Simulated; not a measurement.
# Decaying states in the gap of Rb3H3N2, part 2 of 3

Aim: relax a made-up compound, Rb3H3N2, and see how good a tunnel barrier it would be. It is built by putting Rb for Li in the Li3H3N2 structure of space group Pm, with the volume rescaled by atomic radii. The parent structure comes from the Materials Project.

r2SCAN DFT, plane waves, PAW files (the session's first sound run).

So far. Step 2 (Cell and atoms at rest): The largest force component on a free atom ends at 0.012 eV/Å.

The structure was built from a prototype and need not be the compound's stable phase.

## (3) Band edges

The energy window and the wavevectors of the next steps follow from the band edges, so these are searched first, off the mesh as well.

input.yaml reads:

```yaml
crystal:
  lattice:
    - [5.3748929114, 0.0, -0.1523907561]
    - [0.0, 4.6455396855, 0.0]
    - [-0.4462798838, 0.0, 7.2362759761]
  atoms:
    - { symbol: Rb, position: [0.4825359768, 0.0, 0.7760763303] }
    - { symbol: Rb, position: [0.9692827518, 0.5, 0.6993477615] }
    - { symbol: Rb, position: [0.5328610929, 0.0, 0.2810617227] }
    - { symbol: H, position: [0.0127621292, 0.1712621281, 0.0647106182] }
    - { symbol: H, position: [0.3338092779, 0.5, 0.4318713469] }
    - { symbol: H, position: [0.0127621292, 0.8287378719, 0.0647106182] }
    - { symbol: "N", position: [1.0077544074, 0.0, 0.9751938874] }
    - { symbol: "N", position: [0.4862322348, 0.5, 0.5310287147] }
kpoints:
  mp_grid: { grid: [6, 6, 4] }
  band_path: { path: [VBM, CBM], npoints: 30 }
scf:
  occupations: { method: fixed }
hamiltonian:
  xc: r2scan
output:
  eigenvalues: true
  write_potential: true
  write_density: true
  volumetric_format: npy
  elf: true
```

Run with:

```console
> dft run input.yaml --threads 2 --pin off --max-ram 4096MiB --backend cpu --events-out ev --progress --plain --runs-dir out
```

Numbers of over 12 decimals in the logs are rounded to 6 here.

The log of the run:

```text
[...]
Crystal: 8 atoms, lattice volume = 180.369 Å³
Basis set: ecut = 500 eV, 4593 PW (Γ), exchange–correlation on 160×144×216 points (64 copies of the dense FFT grid, shifted against one another)
Bands: 28, of which v1, the nominal top of the filled ones, is band 20 counted from 1 (19 counted from 0)
Symmetry: 2 space group operations
[...]
k-points: 56 of 144 (time reversal used)
[...]
SCF iter   1: F=—  HF=-10653.248151 eV  |F-HF|=—  |Δ(HF+E_count)|=         —  Δρ=6.25e-3  dr2=1.14e-1  dr2_τ=2.50e-1  ethr=1.77e-3  ⟨swp⟩=5.0  Hψ=6779  notcnv=0  defer=317
[...]
SCF iter   8: F=-10653.188461 eV  HF=-10653.188461 eV  |F-HF|=5.17e-8  |Δ(HF+E_count)|=   1.91e-7  Δρ=4.62e-6  dr2=5.39e-8  dr2_τ=1.94e-9  ethr=2.50e-10  ⟨swp⟩=11.6  Hψ=10213  notcnv=0
SCF 1 converged in 8 iterations: F = -10653.188461 eV  dr2 = 5.39e-8
[...]
NSCF: frozen V_eff on 80 k-points
[...]
SCF converged after 8 iterations
Free energy (F): -10653.188461 eV
[...]
Internal energy: -10653.188461 eV  (E = F + TS)
E sigma→0 (E₀):  -10653.188461 eV
Fermi energy:    3.816620 eV
[...]
--- Band table (eV; the first three rows and the last of 56) ---
  k-point 0: bands = [... 16 lower, 0.2577, 1.9264, 3.4568, 3.7247, 4.2488, 6.4320, 7.6982, 8.5493, ... 4 higher]
  k-point 1: bands = [... 16 lower, 0.2390, 1.9330, 3.3821, 3.7413, 4.6161, 6.3957, 7.4179, 8.5838, ... 4 higher]
  k-point 2: bands = [... 16 lower, 0.2218, 1.9395, 3.3289, 3.7581, 5.2213, 5.9056, 7.3331, 8.4840, ... 4 higher]
  k-point 55: bands = [... 16 lower, 0.3225, 1.8871, 3.6148, 3.7831, 6.3799, 6.6676, 6.6833, 8.5908, ... 4 higher]
```

The job ended after 73 s (2 threads of Intel Xeon Platinum 8259CL at 2.50GHz (Skylake/Cascade Lake), shared host; peak memory 0.91 GiB; 2.4 min of CPU time).

Reading the cycles: dr2 is the Hartree energy of the density residual (eV), the measure of convergence; HF is the Harris–Foulkes estimate of the energy, which meets the free energy F at convergence.

Numbers from this step:

- free energy: -10653.1885 eV
- Fermi energy: 3.817 eV
- gap on the k-mesh: 0.4321 eV
- gap on path: 0.4321 eV, by band count; negative where bands overlap
- direct gap on path: 0.5240 eV
- edge places on path: 0, 0.6763 1/A along the path

The electronic bands at the labelled points (eV, zero at the Fermi level (highest filled level under fixed occupations); v1 is the highest filled band, c1 the lowest empty one):

```csv
point,v4,v3,v2,v1,c1,c2,c3,c4
VBM,-3.46,-1.81,-0.35,0.00,2.20,2.68,4.10,4.54
halfway,-3.51,-1.85,-0.33,-0.18,1.28,2.69,4.12,4.50
CBM,-3.56,-1.89,-0.36,-0.09,0.43,2.62,3.88,4.73
```

Electrostatic potential energy in the ac plane at fractional y = 0.500, with atoms of Rb and H and N within 0.2 Å of it. With pseudopotentials it is smooth inside the atoms' cores, unlike the true potential.

Values in eV, 20 rows by 15 columns, each cell a mean:
```
  5   5   5   6   6   6   6   6   6   6   6   6   5   5   5
  3   4   4   5   5   6   6   6   6   6   5   5   5   4   3
 -2   0   3   4   5   6   6   6   6   6   5   4   3   1  -2
-24 -10  -1   3   5   6   6   7   6   6   5   3  -1 -10 -24
-61 -36  -7   2   5   7   8   8   7   7   5   1 -10 -41 -61
-65 -53 -11   2   6   8   9   9   8   8   5   0 -22 -60 -65
-65 -42  -7   3   7   9   9   8   8   8   6   0 -21 -59 -65
-40 -14   0   5   8   8  -3 -17 -11   4   7   3  -7 -31 -50
 -6   0   4   7   8   0 -34 -56 -42  -5   8   6   1  -4  -9
  3   4   6   6   4  -8 -44 -61 -43  -3   9   8   5   3   2
  5   6   6   4 -12 -33 -27 -30 -13   6   9   8   7   6   5
  6   6   6   3 -20 -36  -6   3   7   9   9   8   7   6   6
  6   6   6   5   1  -1   5   8   9   9   9   8   7   7   6
  6   6   6   6   6   6   7   8   8   8   8   7   7   7   6
  6   6   6   6   6   6   7   7   7   7   7   7   6   6   6
  6   6   6   6   6   6   6   6   6   6   6   6   6   6   6
  6   6   6   6   6   6   6   6   6   6   6   6   6   6   6
  6   6   6   6   6   6   6   6   6   6   6   6   6   6   6
  5   6   6   6   6   6   6   6   6   6   6   6   6   6   6
  5   6   6   6   6   6   6   6   6   6   6   6   6   6   6
```
Columns run along a (5.4 Å; values clipped at the 3rd and 97th percentile), rows up along c (7.3 Å). Atoms in or near the plane, at fractional coordinates: Rb at (0.97, 0.70), H at (0.33, 0.43), N at (0.49, 0.53).

ELF in the ac plane at fractional y = 0.500, with atoms of Rb and H and N within 0.2 Å of it. It is the smooth field of the valence electrons, not physical close to the nuclei.

Values, 20 rows by 15 columns, each cell a mean:
```
0.01 0.01 0.01 0.00 0.00 0.01 0.01 0.01 0.01 0.01 0.01 0.00 0.00 0.01 0.01
0.22 0.16 0.07 0.02 0.01 0.01 0.01 0.01 0.01 0.01 0.01 0.01 0.04 0.12 0.20
0.71 0.63 0.41 0.12 0.02 0.02 0.03 0.03 0.02 0.01 0.01 0.08 0.33 0.57 0.69
0.86 0.85 0.71 0.29 0.03 0.04 0.10 0.11 0.07 0.03 0.03 0.29 0.69 0.84 0.86
0.69 0.86 0.81 0.39 0.05 0.14 0.34 0.36 0.25 0.07 0.05 0.47 0.84 0.84 0.64
0.27 0.80 0.81 0.34 0.06 0.36 0.63 0.66 0.53 0.21 0.05 0.49 0.85 0.68 0.13
0.50 0.83 0.71 0.19 0.15 0.62 0.80 0.82 0.75 0.48 0.08 0.36 0.81 0.72 0.32
0.85 0.81 0.43 0.09 0.32 0.73 0.85 0.83 0.81 0.72 0.24 0.17 0.67 0.85 0.83
0.78 0.50 0.13 0.12 0.45 0.72 0.64 0.38 0.62 0.81 0.49 0.10 0.32 0.71 0.82
0.33 0.11 0.07 0.34 0.68 0.79 0.53 0.21 0.62 0.85 0.67 0.20 0.08 0.26 0.42
0.03 0.03 0.22 0.69 0.92 0.95 0.81 0.65 0.79 0.84 0.73 0.37 0.08 0.04 0.06
0.01 0.06 0.42 0.85 0.98 0.97 0.84 0.69 0.72 0.74 0.69 0.51 0.19 0.04 0.01
0.01 0.07 0.41 0.79 0.93 0.89 0.67 0.50 0.53 0.59 0.59 0.51 0.28 0.07 0.01
0.01 0.03 0.19 0.48 0.63 0.55 0.36 0.29 0.32 0.38 0.40 0.35 0.20 0.06 0.01
0.01 0.01 0.03 0.11 0.19 0.17 0.13 0.12 0.14 0.16 0.16 0.13 0.07 0.02 0.01
0.00 0.00 0.01 0.02 0.03 0.04 0.04 0.05 0.05 0.06 0.05 0.04 0.02 0.01 0.01
0.00 0.00 0.00 0.01 0.01 0.01 0.02 0.02 0.02 0.02 0.02 0.01 0.01 0.01 0.00
0.00 0.00 0.00 0.00 0.01 0.01 0.01 0.01 0.01 0.01 0.01 0.01 0.01 0.00 0.00
0.00 0.00 0.00 0.00 0.00 0.01 0.01 0.01 0.01 0.01 0.01 0.01 0.00 0.00 0.00
0.00 0.00 0.00 0.00 0.00 0.01 0.01 0.01 0.01 0.01 0.01 0.00 0.00 0.00 0.00
```
Columns run along a (5.4 Å), rows up along c (7.3 Å). Atoms in or near the plane, at fractional coordinates: Rb at (0.97, 0.70), H at (0.33, 0.43), N at (0.49, 0.53).

Valence density in the ac plane at fractional y = 0.500, with atoms of Rb and H and N within 0.2 Å of it. It is the smooth field of the valence electrons, not physical close to the nuclei.

Values in e/Å³, 20 rows by 15 columns, each cell a mean:
```
0.0 0.0 0.0 0.0 0.0 0.0 0.0 0.0 0.0 0.0 0.0 0.0 0.0 0.0 0.0
0.1 0.0 0.0 0.0 0.0 0.0 0.0 0.0 0.0 0.0 0.0 0.0 0.0 0.0 0.1
0.3 0.2 0.1 0.0 0.0 0.0 0.0 0.0 0.0 0.0 0.0 0.0 0.1 0.2 0.3
1.2 0.7 0.3 0.1 0.0 0.0 0.0 0.0 0.0 0.0 0.0 0.1 0.3 0.7 1.2
2.0 1.5 0.6 0.1 0.0 0.0 0.0 0.0 0.0 0.0 0.0 0.2 0.7 1.6 2.0
1.6 1.8 0.8 0.2 0.1 0.1 0.1 0.1 0.1 0.1 0.1 0.3 1.1 2.0 1.3
1.9 1.6 0.6 0.2 0.1 0.2 0.3 0.4 0.4 0.2 0.1 0.3 1.1 1.9 1.7
1.6 0.8 0.3 0.1 0.1 0.4 1.1 1.7 1.3 0.6 0.2 0.2 0.6 1.3 1.8
0.5 0.3 0.1 0.1 0.2 0.8 2.3 3.3 2.7 1.1 0.3 0.1 0.2 0.5 0.6
0.1 0.1 0.1 0.1 0.4 1.3 2.6 3.2 2.8 1.1 0.3 0.1 0.1 0.1 0.1
0.0 0.0 0.1 0.2 0.7 1.8 2.1 2.1 1.5 0.6 0.2 0.1 0.0 0.0 0.0
0.0 0.0 0.1 0.2 0.7 1.4 1.0 0.7 0.4 0.2 0.1 0.0 0.0 0.0 0.0
0.0 0.0 0.0 0.1 0.3 0.4 0.3 0.2 0.1 0.1 0.1 0.0 0.0 0.0 0.0
0.0 0.0 0.0 0.0 0.1 0.1 0.1 0.1 0.1 0.0 0.0 0.0 0.0 0.0 0.0
0.0 0.0 0.0 0.0 0.0 0.0 0.0 0.0 0.0 0.0 0.0 0.0 0.0 0.0 0.0
0.0 0.0 0.0 0.0 0.0 0.0 0.0 0.0 0.0 0.0 0.0 0.0 0.0 0.0 0.0
0.0 0.0 0.0 0.0 0.0 0.0 0.0 0.0 0.0 0.0 0.0 0.0 0.0 0.0 0.0
0.0 0.0 0.0 0.0 0.0 0.0 0.0 0.0 0.0 0.0 0.0 0.0 0.0 0.0 0.0
0.0 0.0 0.0 0.0 0.0 0.0 0.0 0.0 0.0 0.0 0.0 0.0 0.0 0.0 0.0
0.0 0.0 0.0 0.0 0.0 0.0 0.0 0.0 0.0 0.0 0.0 0.0 0.0 0.0 0.0
```
Columns run along a (5.4 Å), rows up along c (7.3 Å). Atoms in or near the plane, at fractional coordinates: Rb at (0.97, 0.70), H at (0.33, 0.43), N at (0.49, 0.53).

The searched edges give 0.432 eV, as on the mesh.

## (4) Decaying states in the gap

This step: r2SCAN DFT, plane waves, PAW files; complex bands by layer matching along the plane's normal.

The same crystal is laid in a cell whose first two vectors span the (100) plane (indices of the standard conventional cell, whose axes can be ordered otherwise than in the bulk input). At fixed energy and wavevector in the plane the solver finds all kz, real and complex. A few wavevectors are listed, (0, 0) and (-0.5, 0) in units of the plane's reciprocal vectors; the slowest state needn't be among them.

input.yaml reads:

```yaml
crystal:
  lattice:
    - [4.645539686, 0.0, 0.0]
    - [0.0, 7.250024534, 0.0]
    - [0.0, -0.482956731, 5.355319743]
  atoms:
    - { symbol: Rb, position: [0.0, 0.7760763303, 0.4825359768] }
    - { symbol: Rb, position: [0.5, 0.6993477615, 0.9692827518] }
    - { symbol: Rb, position: [0.0, 0.2810617227, 0.5328610929] }
    - { symbol: H, position: [0.1712621281, 0.0647106182, 0.0127621292] }
    - { symbol: H, position: [0.5, 0.4318713469, 0.3338092779] }
    - { symbol: H, position: [0.8287378719, 0.0647106182, 0.0127621292] }
    - { symbol: "N", position: [0.0, 0.9751938874, 0.0077544074] }
    - { symbol: "N", position: [0.5, 0.5310287147, 0.4862322348] }
kpoints:
  mp_grid: { grid: [6, 4, 4] }
scf:
  occupations: { method: fixed }
hamiltonian:
  xc: r2scan
output:
  eigenvalues: true
  transmission:
    leads: [[0, 0]]
    kpoints: [[0.0, 0.0], [-0.5, 0.0]]
    e_range: [-1.0, 1.43]
    de: 0.05
```

The log of the run:

```text
[...]
Crystal: 8 atoms, lattice volume = 180.369 Å³
Basis set: ecut = 500 eV, 4593 PW (Γ), exchange–correlation on 144×216×160 points (64 copies of the dense FFT grid, shifted against one another)
Bands: 28, of which v1, the nominal top of the filled ones, is band 20 counted from 1 (19 counted from 0)
Symmetry: 2 space group operations
[...]
k-points: 40 of 96 (time reversal used)
[...]
SCF iter   1: F=—  HF=-10653.248058 eV  |F-HF|=—  |Δ(HF+E_count)|=         —  Δρ=6.25e-3  dr2=1.14e-1  dr2_τ=2.50e-1  ethr=1.77e-3  ⟨swp⟩=5.0  Hψ=4843  notcnv=0  defer=226
[...]
SCF iter   8: F=-10653.188387 eV  HF=-10653.188387 eV  |F-HF|=5.52e-8  |Δ(HF+E_count)|=   2.21e-7  Δρ=4.73e-6  dr2=5.68e-8  dr2_τ=2.05e-9  ethr=2.50e-10  ⟨swp⟩=11.4  Hψ=7343  notcnv=0
SCF 1 converged in 8 iterations: F = -10653.188387 eV  dr2 = 5.68e-8
[...]
transmission: 10 of 20 steps passed
transmission: 20 of 20 steps passed
SCF converged after 8 iterations
Free energy (F): -10653.188387 eV
[...]
Internal energy: -10653.188387 eV  (E = F + TS)
E sigma→0 (E₀):  -10653.188387 eV
Fermi energy:    3.816822 eV
[...]
--- Band table (eV; the first three rows and the last of 40) ---
  k-point 0: bands = [... 16 lower, 0.2578, 1.9264, 3.4570, 3.7248, 4.2488, 6.4320, 7.6983, 8.5493, ... 4 higher]
  k-point 1: bands = [... 16 lower, 0.2639, 1.8366, 3.4067, 3.7108, 4.8659, 6.4601, 7.5024, 8.2393, ... 4 higher]
  k-point 2: bands = [... 16 lower, 0.2805, 1.7690, 3.4023, 3.6981, 5.7279, 6.2576, 6.9082, 8.1422, ... 4 higher]
  k-point 39: bands = [... 16 lower, 0.3227, 1.8871, 3.6148, 3.7833, 6.3799, 6.6677, 6.6833, 8.5908, ... 4 higher]
--- Transmission ---
  basis      : 355 plane waves across, 10 finite elements along
  points     : 2, as listed
  energies   : 49 from -1.000000 to 1.400000 eV about the Fermi level, 0.050000 eV apart; the leads are filled to 0.215985 eV, and channels, transmission and decay are at 0.200000 eV
  crystal 0  : Rb3N2H3, at the sites [0, 0], period 5.3553 Å: whole cells are its period
    offset         : up to 0.0000 Å between an atom of the period and one for which it stands
    channels       : 0.000000e0 a spin
    conductance    : none, the energies end too early or step too widely for 300 K: set another output.transmission.e_range or a lower de, or, where they end at an eighth of basis.ecutwfc, a higher one
    slowest decay  : 0.1500 /Å at (0.0000, 0.0000)
```

Wall time 1.7 min (2 threads); peak memory 1.4 GiB; 2.8 min of CPU time.

A gap read on the k-mesh alone can miss the band edges.

This step gave:

```
free energy                                               : -10653.1884 eV
gap on the k-mesh                                         : 0.4320 eV
level to which the leads are filled                       : 0.2160 eV from the Fermi level
decay constant at the filling level, zone centre          : 0.1500 Å⁻¹
decay constant at the filling level, slowest listed point : 0.15 Å⁻¹
```

K parallel (0, 0); values up to 1.5 1/Å, a degenerate pair printed once or twice; energies at which all values exceed this have no row. Table of Im kz of the slowest decaying states by energy, zero at the highest filled level on the SCF mesh:

```csv
energy (eV),decay 1 (Å⁻¹),decay 2 (Å⁻¹),decay 3 (Å⁻¹),decay 4 (Å⁻¹)
-1.000,0.364,0.556,0.766,0.814
-0.800,0.374,0.522,0.741,0.876
-0.600,0.411,0.431,0.723,0.849
-0.400,0.225,0.510,0.708,0.775
-0.200,0.194,0.424,0.570,0.628
0.000,0.190,0.460,0.472,0.598
0.200,0.150,0.499,0.588,0.612
0.400,0.0585,0.515,0.618,0.629
0.600,0.527,0.618,0.645,0.649
0.800,0.535,0.614,0.637,0.651
1.000,0.541,0.606,0.625,0.650
1.200,0.545,0.595,0.613,0.646
1.400,0.548,0.580,0.600,0.638
```

K parallel (-0.5, 0); values up to 1.5 1/Å, a degenerate pair printed once or twice; energies at which all values exceed this have no row. Table of Im kz of the slowest decaying states by energy, zero at the highest filled level on the SCF mesh:

```csv
energy (eV),decay 1 (Å⁻¹),decay 2 (Å⁻¹),decay 3 (Å⁻¹),decay 4 (Å⁻¹)
-1.000,0.402,0.654,0.674,0.947
-0.900,0.397,0.637,0.672,0.939
-0.800,0.387,0.619,0.669,0.931
-0.700,0.369,0.600,0.666,0.924
-0.600,0.341,0.577,0.662,0.916
-0.500,0.294,0.552,0.658,0.908
-0.400,0.196,0.522,0.652,0.900
-0.350,0.0333,0.505,0.649,0.896
-0.250,0.463,0.640,0.888,0.930
-0.150,0.333,0.402,0.627,0.880
-0.050,0.260,0.526,0.599,0.872
0.000,0.0304,0.292,0.592,0.592
0.050,0.269,0.368,0.599,0.627
0.150,0.363,0.427,0.619,0.668
0.250,0.403,0.455,0.637,0.698
0.350,0.425,0.472,0.645,0.726
0.450,0.438,0.482,0.646,0.704
0.550,0.446,0.489,0.642,0.655
0.650,0.449,0.493,0.621,0.636
0.750,0.450,0.495,0.593,0.630
0.800,0.449,0.496,0.581,0.627
0.900,0.446,0.496,0.560,0.620
1.000,0.441,0.494,0.540,0.612
1.100,0.434,0.492,0.522,0.605
1.200,0.425,0.489,0.505,0.597
1.300,0.414,0.485,0.488,0.589
1.400,0.401,0.471,0.480,0.580
```

At the listed wavevectors the last open channel is at -0.10 eV and the next at +0.45 eV on the grid. At +0.20 eV, the grid energy nearest the filling level (the middle of the gap on the SCF mesh), the slowest state at the listed wavevectors decays with κ = 0.15 Å⁻¹, its amplitude falling by e over 6.7 Å. Through 1 nm of this crystal that state's transmission falls by exp(−2 × 0.15 Å⁻¹ × 10 Å) = 0.050.

## (5) Decay over the two-dimensional zone

The listed points could miss the slowest state, so one energy near mid-gap is solved on a mesh of 10×8.

Edit input.yaml of step 4 so:

```diff
@@ -22,6 +22,2 @@
   eigenvalues: true
-  transmission:
-    leads: [[0, 0]]
-    kpoints: [[0.0, 0.0], [-0.5, 0.0]]
-    e_range: [-1.0, 1.43]
-    de: 0.05
+  transmission: { leads: [[0, 0]], kmesh: [10, 8], e_range: [0.22, 0.23], de: 0.05 }
```

The log of the run:

```text
[...]
Crystal: 8 atoms, lattice volume = 180.369 Å³
Basis set: ecut = 500 eV, 4593 PW (Γ), exchange–correlation on 144×216×160 points (64 copies of the dense FFT grid, shifted against one another)
Bands: 28, of which v1, the nominal top of the filled ones, is band 20 counted from 1 (19 counted from 0)
Symmetry: 2 space group operations
[...]
k-points: 40 of 96 (time reversal used)
[...]
SCF iter   1: F=—  HF=-10653.248058 eV  |F-HF|=—  |Δ(HF+E_count)|=         —  Δρ=6.25e-3  dr2=1.14e-1  dr2_τ=2.50e-1  ethr=1.77e-3  ⟨swp⟩=5.0  Hψ=4843  notcnv=0  defer=226
[...]
SCF iter   8: F=-10653.188387 eV  HF=-10653.188387 eV  |F-HF|=5.52e-8  |Δ(HF+E_count)|=   2.21e-7  Δρ=4.73e-6  dr2=5.68e-8  dr2_τ=2.05e-9  ethr=2.50e-10  ⟨swp⟩=11.4  Hψ=7343  notcnv=0
SCF 1 converged in 8 iterations: F = -10653.188387 eV  dr2 = 5.68e-8
[...]
transmission: 40 of 300 steps passed
transmission: 60 of 300 steps passed
[...]
transmission: 300 of 300 steps passed
SCF converged after 8 iterations
Free energy (F): -10653.188387 eV
[...]
Internal energy: -10653.188387 eV  (E = F + TS)
E sigma→0 (E₀):  -10653.188387 eV
Fermi energy:    3.816822 eV
[...]
--- Band table (eV; the first three rows and the last of 40) ---
  k-point 0: bands = [... 16 lower, 0.2578, 1.9264, 3.4570, 3.7248, 4.2488, 6.4320, 7.6983, 8.5493, ... 4 higher]
  k-point 1: bands = [... 16 lower, 0.2639, 1.8366, 3.4067, 3.7108, 4.8659, 6.4601, 7.5024, 8.2393, ... 4 higher]
  k-point 2: bands = [... 16 lower, 0.2805, 1.7690, 3.4023, 3.6981, 5.7279, 6.2576, 6.9082, 8.1422, ... 4 higher]
  k-point 39: bands = [... 16 lower, 0.3227, 1.8871, 3.6148, 3.7833, 6.3799, 6.6677, 6.6833, 8.5908, ... 4 higher]
--- Transmission ---
  basis      : 355 plane waves across, 10 finite elements along
  points     : 30, standing for a mesh of 10 x 8
  energies   : 1 from 0.220000 to 0.220000 eV about the Fermi level; the leads are filled to 0.215985 eV, and channels, transmission and decay are at 0.220000 eV
  crystal 0  : Rb3N2H3, at the sites [0, 0], period 5.3553 Å: whole cells are its period
[...]
channels       : 0.000000e0 a spin
    conductance    : none, crystal 0 has no channel at the energies, or these end too early or step too widely for 300 K: set another output.transmission.e_range or a lower de, or, where they end at an eighth of basis.ecutwfc, a higher one
    slowest decay  : 0.1443 /Å at (0.0000, 0.0000)
```

It took 1.9 min on 2 threads; peak memory 1.5 GiB; 3.7 min of CPU time.

Numbers from this step:

```
least decay constant on the mesh : 0.1443 Å⁻¹
```

Slowest decay constant (1/Å; 0 where a channel is open) over k1 and k2. At 0.2200 eV from the Fermi level.

Ten even steps from '_' (0.144) to '@' (0.450):
```
@@@@@@%%**++**%%@@@@
%%%%@@##==--==##@@%%
%%%%%%**--..--**%%%%
%%%%%%**::__::**%%%%
%%%%%%**--..--**%%%%
%%%%@@##==--==##@@%%
@@@@@@%%**++**%%@@@@
@@@@@@@@%%##%%@@@@@@
```
Columns: k1 (b1) from -0.5 to 0.4; rows upwards: k2 (b2) from -0.5 to 0.375.

The least value on the mesh is 0.144 Å⁻¹ at +0.22 eV. At that energy the listed points give about 0.144 Å⁻¹ by interpolation, so the mesh holds no clearly slower state.

[end of part 2 of 3]

[Logs are printed without paths, hosts, clocks, repeated set-up lines and the standing remarks that a program may print on its own settings, such as how far it seeks lower states.]

[Hosts, paths, dates, database ids (printed as entryN), source tags and the programs' standing remarks are cut or masked in the printed files.]
